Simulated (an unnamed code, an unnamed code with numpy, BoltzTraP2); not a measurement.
# Na3SeF (invented, antiperovskite type): Seebeck coefficient, 900 K against p-type doping, fitted and tested on a withheld row

System: Na3SeF (invented, antiperovskite type), 1 F, 1 Se and 3 Na in the cell, space group Pm-3m. Cell as run: a = 5.242, b = 5.242, c = 5.242 Å, angles 90.0, 90.0, 90.0°, 5 atoms. From the study “Band extrema and thermoelectric coefficients of Na3SeF (invented, antiperovskite type)”.

Method: DFT LDA, scalar-relativistic, plane waves, PAW (unnamed code). Settings shared by all rows: cutoff 420 eV. The valence top is 3-fold degenerate, so holes have several branches whose masses depend on direction. Spin–orbit coupling, left out here, would split a branch off, which lowers the hole density of states and the p-type Seebeck coefficient. Semilocal functionals usually give gaps that are too small, and light masses that are too light along with them. Spin–orbit coupling is left out, which can shift and split bands of the heavier elements. The structure was built on a prototype and is not known to exist; its stability against other structures was not tested.

Boltzmann transport in rigid bands with a constant relaxation time, without phonon drag. Mean of the diagonal.

Results; the value marked ? is withheld:

| p-type doping (cm⁻³) | Seebeck coefficient, 900 K (μV/K) |
| --- | --- |
| 1.000e17 | 1139.7 |
| 1.000e18 | 941.5 |
| 3.000e18 | 846.8 |
| 1.000e19 | 743.1 |
| 3.000e19 | ? |
| 1.000e20 | 544.6 |
| 3.000e20 | 449.9 |
| 1.000e21 | 346.1 |

**Question.** Choose a law, fit it, and give the withheld Seebeck coefficient, 900 K (p-type doping = 3.000e19 cm⁻³).

**Law.** For a non-degenerate semiconductor the Seebeck coefficient moves by (k/e) ln 10 = 198 μV/K for each decade of carriers, a straight line in log10 n. Only rows with |S| over 200 μV/K (a picked bound, near the onset of degeneracy) and past any maximum of |S| are used. In symbols, S = c0 + c1 log10 n, with Seebeck coefficient, 900 K in μV/K.

**Fit.** Least squares on 7 rows: the means are 19.1363 for log10 n and 715.957 for the value; the sums about the means are Sxx = 12.325 and Sxy = -2445.5. So c1 = Sxy/Sxx = -198.417 and c0 = 715.957 − c1 × 19.1363 = 4512.92.

| p-type doping (cm⁻³) | log10 n | computed | fit | computed − fit |
| --- | --- | --- | --- | --- |
| 1.000e17 | 17 | 1139.7 | 1139.83 | -0.13 |
| 1.000e18 | 18 | 941.5 | 941.41 | 0.09 |
| 3.000e18 | 18.477 | 846.8 | 846.77 | 0.03 |
| 1.000e19 | 19 | 743.1 | 743.00 | 0.10 |
| 1.000e20 | 20 | 544.6 | 544.58 | 0.02 |
| 3.000e20 | 20.477 | 449.9 | 449.94 | -0.04 |
| 1.000e21 | 21 | 346.1 | 346.16 | -0.06 |

The slope is -198 μV/K a decade, 100 % of the non-degenerate 198.

**Prediction.** At p-type doping = 3.000e19 cm⁻³, log10 n = 19.477, so the law predicts 648.35 μV/K. The computed value is 648.4 μV/K, within one unit of its last digit of the prediction. The row lies between fitted rows, so this is an interpolation. The miss is of the size of the rounding of the printed values.

Measured cost of this study's runs, whether or not they are used above (unnamed code, LDA, Na3SeF, 5 atoms, cutoff 420 eV), all on 4 threads of Arm Neoverse V2, shared host:

| run | k-mesh | dense mesh | runs | wall time |
| --- | --- | --- | --- | --- |
| SCF | 4×4×4 | – | 1 | 0.9 s |
| cell relaxation | 6×6×6 | – | 3 | 2.4 to 13 s each |
| SCF | 6×6×6 | – | 1 | 1.4 s |
| SCF, dense-mesh levels and bands, from a saved state | 6×6×6 | 10×10×10 | 1 | 3.8 s |
| SCF and states at listed k-points, from a saved state | 6×6×6 | – | 1 | 4.7 s |

[Hosts, paths, dates, database ids (printed as entryN), source tags and the programs' standing remarks are cut or masked in the printed files.]
